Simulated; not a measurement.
# From PBE to G0W0: SnS (puckered layers in the stacking of the orthorhombic crystal)

Wanted: the gap of SnS (puckered layers in the stacking of the orthorhombic crystal) with a many-body correction, and the time that it takes.

Calculated with an electronic-structure code; PBE, then G0W0 on it, plane waves, PAW.

**1. The structure**

The cell holds 12 atoms: 6 Sn and 6 S. Cell: a = 4.264 Å, b = 4.019 Å, c = 51.300 Å, α = 90.0°, β = 90.0°, γ = 90.0°. Regions: layer 1, 4 atoms (2 Sn and 2 S); layer 2, 4 atoms (2 Sn and 2 S); layer 3, 4 atoms (2 Sn and 2 S). Vacuum lies along c.

The structure was relaxed with PBE-D3(BJ). The runs that relaxed it are not among those shown. The default PAW set here is soft_2. Its files were made with PBE. The Coulomb interaction is cut off across the vacuum.

**2. The PBE band structure**

Levels along a band path and on the mesh show where this functional puts the band edges.

This step: DFT, PBE, plane waves, PAW.

input.yaml

```yaml
crystal:
  lattice:
    - [4.2639620041, 0.0, 0.0]
    - [0.0, 4.0191213987, 0.0]
    - [0.0, 0.0, 51.3]
  atoms:
    - { symbol: Sn, position: [0.1039745906, 0.25, 0.3632162494] }
    - { symbol: Sn, position: [0.6094063758, 0.75, 0.4199363656] }
    - { symbol: S, position: [0.5243604677, 0.75, 0.3693505101] }
    - { symbol: S, position: [0.0250223334, 0.25, 0.4136603584] }
    - { symbol: Sn, position: [0.8941586969, 0.75, 0.5285210091] }
    - { symbol: Sn, position: [0.3941586969, 0.25, 0.4714789909] }
    - { symbol: S, position: [0.4830775357, 0.25, 0.5223380763] }
    - { symbol: S, position: [0.9830775357, 0.75, 0.4776619237] }
    - { symbol: Sn, position: [0.1094063758, 0.25, 0.5800636344] }
    - { symbol: Sn, position: [0.6039745906, 0.75, 0.6367837506] }
    - { symbol: S, position: [0.5250223334, 0.75, 0.5863396416] }
    - { symbol: S, position: [0.0243604677, 0.25, 0.6306494899] }
  periodic: [true, true, false]
kpoints:
  mp_grid: { grid: [4, 6, 1] }
  band_path:
    path: [[0, 0, 0], [0.5, 0, 0], [0.5, 0.5, 0], [0, 0.5, 0], [0, 0, 0]]
    npoints: 10
hamiltonian:
  xc: pbe
scf:
  occupations: { method: fermi_dirac, width: 0.02 }
  n_extra_bands: 8
output:
  eigenvalues: true
  write_density: true
  write_potential: true
  elf: true
  volumetric_format: npy
```

Run with:

```console
dft run input.yaml --threads 3 --pin off --max-ram 92160MiB --backend cuda --events-out ev --progress --plain --runs-dir out --devices 1 --max-vram 13GiB  # rebuilt from the run's record
```

Numbers of over 12 decimals in the logs are rounded to 6 here.

The program printed:

```text
scf.n_extra_bands = 8 over 60 filled bands (N_el = 120.0): the run solves 68 bands
GPUs: using 1 of 1 available (devices: 1).
Engine: dft, x86_64-unknown-linux-gnu
Pseudopotentials: kind: paw
Pseudopotential: Sn, paw, valence charge 14, recommended cutoff 420 eV (normal), Sn.paw
Pseudopotential: S, paw, valence charge 6, recommended cutoff 420 eV (normal), S.paw
Functional definition: PBE
  parameter kappa = 0.804
  parameter beta = 0.066725
  exchange = pbe_x(kappa = kappa, mu = beta*pi^2/3)
  correlation = pbe_c(beta = beta)
device memory: the entry about to start is reckoned to put 7.3 GiB on a device that reports 37.6 GiB free (of which the cap on the GPU budget leaves the run 13.0 GiB)
GPU FFT provider: cuFFT
GPU libraries: cuBLAS 13.8.2, cuFFT 12.4.0, cuSOLVER 12.3.4
Crystal: 12 atoms, lattice volume = 879.148 Å³
Basis set: ecut = 420 eV, 17165 PW (Γ)
Bands: 68, of which v1, the nominal top of the filled ones, is band 60 counted from 1 (59 counted from 0)
Symmetry: 4 space group operations
Space group: Pmn21 (ITA 31), of the structure as read, at distance tolerance 9.6e-5 Å
k-points: 12 of 24 (time reversal used)
Non-local potential: Sn, projectors of the file, l = 0: 2, l = 1: 2, l = 2: 2, l = 3: 2
Non-local potential: S, projectors of the file, l = 0: 2, l = 1: 2, l = 2: 2
PAW form: soft (Blöchl's): semilocal exchange-correlation on the pseudo side does not see the compensation charge
PAW one-centre angular grid: Sn, 590 points (default); XC on 64 Gauss nodes
PAW one-centre angular grid: S, 110 points (default); XC on 64 Gauss nodes
Initial density: superposition of atomic densities (neutral atoms: chi_scale 0, normalization atom), corrected by the library's trained network
Initial wavefunctions: pseudopotential atomic-orbital guess
GPU buffer pool allocated for 291600 grid points (all kernels)
GPU transforms: local potential and band sums: pruned to the plane-wave sphere, on 30×27×360
Functional: x = pbe(κ = 0.804, μ = 0.219515), c = pbe(β = 0.066725)
SCF iter   1: F=—  HF=-41562.869648 eV  |F-HF|=—  |Δ(HF+E_count)|=         —  Δρ=9.90e-4  dr2=3.03e-2  ethr=1.77e-3  ⟨swp⟩=12.8  Hψ=4821  notcnv=0  defer=1
preconditioner: auto → Resta (q_TF=auto, 1.958 Å⁻¹)  ε∞=1.8  [insulator: Δε(μ)=0.958 eV  Ē_g=15.759 eV  σ=0.020 eV  W_gap=1.00  n_scr=110 (ndim 8)  ℏωp=13.7 eV  f_vac=0.651  D(μ)=0.00/eV (n_scr^D=0)  ε∞_Penn≈1.8  vacuum switching on, ρ_ref=1.8e-2 e/Å³]
SCF iter   2: F=—  HF=-41562.873180 eV  |F-HF|=—  |Δ(HF+E_count)|=   3.53e-3  Δρ=7.39e-4  dr2=7.54e-2  ethr=2.52e-5  ⟨swp⟩=5.7  Hψ=2396  notcnv=0  defer=33
SCF iter   3: F=—  HF=-41562.867090 eV  |F-HF|=—  |Δ(HF+E_count)|=   6.09e-3  Δρ=3.44e-4  dr2=6.03e-3  ethr=2.52e-5  ⟨swp⟩=3.8  Hψ=1161  notcnv=0  defer=33
SCF iter   4: F=—  HF=-41562.866738 eV  |F-HF|=—  |Δ(HF+E_count)|=   3.53e-4  Δρ=1.60e-4  dr2=2.41e-4  ethr=5.03e-6  ⟨swp⟩=2.9  Hψ=1109  notcnv=0  defer=33
SCF iter   5: F=—  HF=-41562.866833 eV  |F-HF|=—  |Δ(HF+E_count)|=   9.54e-5  Δρ=5.37e-5  dr2=2.30e-5  ethr=2.00e-7  ⟨swp⟩=3.8  Hψ=1887  notcnv=0  defer=33
SCF iter   6: F=—  HF=-41562.867442 eV  |F-HF|=—  |Δ(HF+E_count)|=   6.09e-4  Δρ=1.49e-5  dr2=3.06e-6  ethr=1.92e-8  ⟨swp⟩=2.8  Hψ=1652  notcnv=0  defer=33
SCF iter   7: F=—  HF=-41562.867443 eV  |F-HF|=—  |Δ(HF+E_count)|=   8.26e-7  Δρ=5.43e-6  dr2=8.44e-7  ethr=2.55e-9  ⟨swp⟩=3.2  Hψ=1806  notcnv=0  defer=33
SCF iter   8: F=-41562.867443 eV  HF=-41562.867443 eV  |F-HF|=4.21e-8  |Δ(HF+E_count)|=   5.34e-8  Δρ=2.57e-6  dr2=7.27e-8  ethr=8.33e-11  ⟨swp⟩=12.8  Hψ=3867  notcnv=0
SCF 1 converged in 8 iterations: F = -41562.867443 eV  dr2 = 7.27e-8
  greatest PAW one-centre occupation: 0.992 electrons in one spin orbital (limit 2), on the Sn atom at site 0 (counted from 0), in its partial waves of l = 2
device memory: the entry about to start is reckoned to put 5.4 GiB on a device that reports 37.7 GiB free (of which the cap on the GPU budget leaves the run 12.9 GiB)
NSCF: frozen V_eff on 41 k-points
WARN: The output density's exchange-correlation potential varies sharply where the density is thin. Do not read a vacuum level from v_tot or v_xc, or from such a field of the output density. On a cell that repeats whose density bears no net charge and no dipole along the vacuum's axis use v_es (v_loc + v_h of the components); under efield.dipole_correction with no amplitude use v_es + v_field, which holds any externa [...]
SCF converged after 8 iterations
Free energy (F): -41562.867443 eV
Harris-Foulkes:  -41562.867443 eV  (|F-HF|=4.21e-8)
Internal energy: -41562.867443 eV  (E = F + TS)
E sigma→0 (E₀):  -41562.867443 eV
Fermi energy:    -3.888304 eV
--- Per-component energies (eV) ---
  E_band       = -2117.204752
  E_kinetic    = 1751.741732
  E_local      = -563304.244715  (includes V_loc(G=0)·N_el)
  E_nonlocal   = -24.637622
  E_hartree    = 281348.698427
  E_xc         = -2881.362153
  E_vxc        = -1102.966284  (∫ρ·V_xc dr)
  E_paw        = -28403.411060  (= ΣΔE_a)
  E_vpaw       = -2134.512369  (= ΣTr[D̂ρ^β])
  E_aug_tail   = 0.000007  (compensation charges beyond the density's cutoff)
  E_ewald      = 269950.347940
  E_smearing   = -0.000000  (= −TS)
  E_closure    = -0.000000  (closes the sum)
  Σ components = -41562.867443   (vs F -41562.867443, Δ=0.00e0)
--- Band table (eV; the first three rows and the last of 12) ---
  k-point 0: bands = [... 56 lower, -6.1351, -5.0422, -4.8506, -4.8445, -3.2744, -2.3470, -1.4364 (-1.4364°), -1.4298 (-1.4298°), ... 4 higher]
  k-point 1: bands = [... 56 lower, -5.5571, -5.0187, -4.9587, -4.8461, -3.0426, -2.1734, -2.1107, -1.6357 (-1.6357°), ... 4 higher]
  k-point 2: bands = [... 56 lower, -5.2201, -5.1865, -4.8544, -4.5914, -3.4040, -2.9949, -2.4670, -2.4180, ... 4 higher]
  k-point 11: bands = [... 56 lower, -6.0749, -6.0749, -5.8533, -5.8533, -1.5863, -1.5863, -1.3838, -1.3838, ... 4 higher]
  ° read free of the cell's end (the report's vacuum.weakly_bound_levels)
```

Run time: 11 s. Hardware: 1 × NVIDIA H100 80GB HBM3 (shared by 6 runs) with 3 threads of AMD EPYC 7R13 (Zen 3), shared host; peak memory 1.3 GiB.

Reading the cycles: dr2 is the Hartree energy of the density residual (eV), the measure of convergence; HF is the Harris–Foulkes estimate of the energy, which meets the free energy F at convergence.

Numbers from this step:

- filled bands: 60
- gap: 0.9182 eV
- valence top at: k = (0.450, 0.000, 0.000)
- conduction bottom at: k = (0.000, 0.333, 0.000)
- least direct gap: 1.187 eV
- cell height: 51.3 Å
- thickness between outer atoms: 14.03 Å
- ionisation potential (top face): 4.322 eV
- electron affinity (top face): 3.404 eV

Over mesh and path the gap is 0.918 eV, from k = (0.450, 0.000, 0.000) to k = (0.000, 0.333, 0.000). The least direct gap found is 1.187 eV, at k = (0.000, 0.333, 0.000). On the 4×6×1 mesh alone the same run gives 0.969 eV, so that mesh misses an edge of PBE: 0.969 − 0.918 = +0.051 eV. The program's warnings for this run: xc potential rough in thin density.

The electronic bands at the labelled points (eV, zero at the top of the highest nominally filled band):

```csv
point,band 57,band 58,band 59,band 60,band 61,band 62,band 63,band 64
Γ,-1.81,-0.72,-0.53,-0.52,1.05,1.98,2.89,2.89
halfway,-0.89,-0.88,-0.65,-0.55,1.50,1.70,2.18,2.25
X,-0.54,-0.54,-0.05,-0.05,1.41,1.41,1.69,1.69
halfway,-1.45,-1.45,-1.13,-1.13,1.90,1.90,2.63,2.63
S,-1.75,-1.75,-1.53,-1.53,2.74,2.74,2.94,2.94
halfway,-1.60,-1.60,-1.13,-1.13,1.74,1.74,2.45,2.45
Y,-0.95,-0.95,-0.71,-0.71,1.33,1.33,1.60,1.60
halfway,-0.96,-0.78,-0.63,-0.39,1.38,1.52,1.97,2.28
Γ,-1.81,-0.72,-0.53,-0.52,1.05,1.98,2.89,2.89
```

Electrostatic potential energy in the ca plane at fractional y = 0.250, with atoms of Sn and S within 0.2 Å of it. With pseudopotentials it is smooth inside the atoms' cores, unlike the true potential.

Ten even steps from '0' (-31 eV) to '9' (0 eV), each cell a mean:
```
99999999999999999986333368600006999999999999
99999999999999999998766789863368999999999999
99999999999999999999988999998889999998999998
99999999999999999999999999999999998766789873
99999999999999999999999999999999987433258720
99999999999999999999999999999999985499636610
99999999999999999998766789999999984599836730
99999999999999999986322478998899985389537874
99999999999999999974498347862258997422368998
99999999999999999973899637600006998776789999
99999999999999999974699447500004999998999999
```
Columns run along c (16.0 Å, from fractional 0.21 to 0.52 of the cell; values clipped at the 3rd and 97th percentile), rows up along a (4.3 Å). Atoms in or near the plane, at fractional coordinates: Sn at (0.36, 0.10), S at (0.41, 0.03), Sn at (0.47, 0.39).

ELF in the ca plane at fractional y = 0.250, with atoms of Sn and S within 0.2 Å of it. It is the smooth field of the valence electrons, not physical close to the nuclei.

Ten even steps from '0' (0.00) to '9' (0.88), each cell a mean:
```
00000000000001368986433335885589610000000000
00000000000000135777543323789997300000000023
00000000000000001233332101367763101332111367
00000000000000000000000000123221025544323689
00000000000000000000000000000000145433334896
00000000000000000000111100000000255300134893
00000000000000001233322110123321144200023897
00000000000000124664433222478873134310233689
00000000000001368865201223799998313333321357
00000000000002579974100125995699611222210012
00000000000002589975200236981179720011100000
```
Columns run along c (16.0 Å, from fractional 0.21 to 0.52 of the cell), rows up along a (4.3 Å). Atoms in or near the plane, at fractional coordinates: Sn at (0.36, 0.10), S at (0.41, 0.03), Sn at (0.47, 0.39).

(Continued in part 2 of 3.)

[Paths, hosts, dates, memory and timing lines, banners, echoed tables and standing remarks are left out of the program output.]

[Logs are printed without paths, hosts, clocks, repeated set-up lines and the standing remarks that a program may print on its own settings, such as how far it seeks lower states.]

[Runs of the session that timed out or met a known fault of the program may be left out.]

[Cells called generated may have been cut or substituted from an entry of the Crystallography Open Database or the Materials Project.]

[Hosts, paths, dates, database ids (printed as entryN), source tags and the programs' standing remarks are cut or masked in the printed files.]
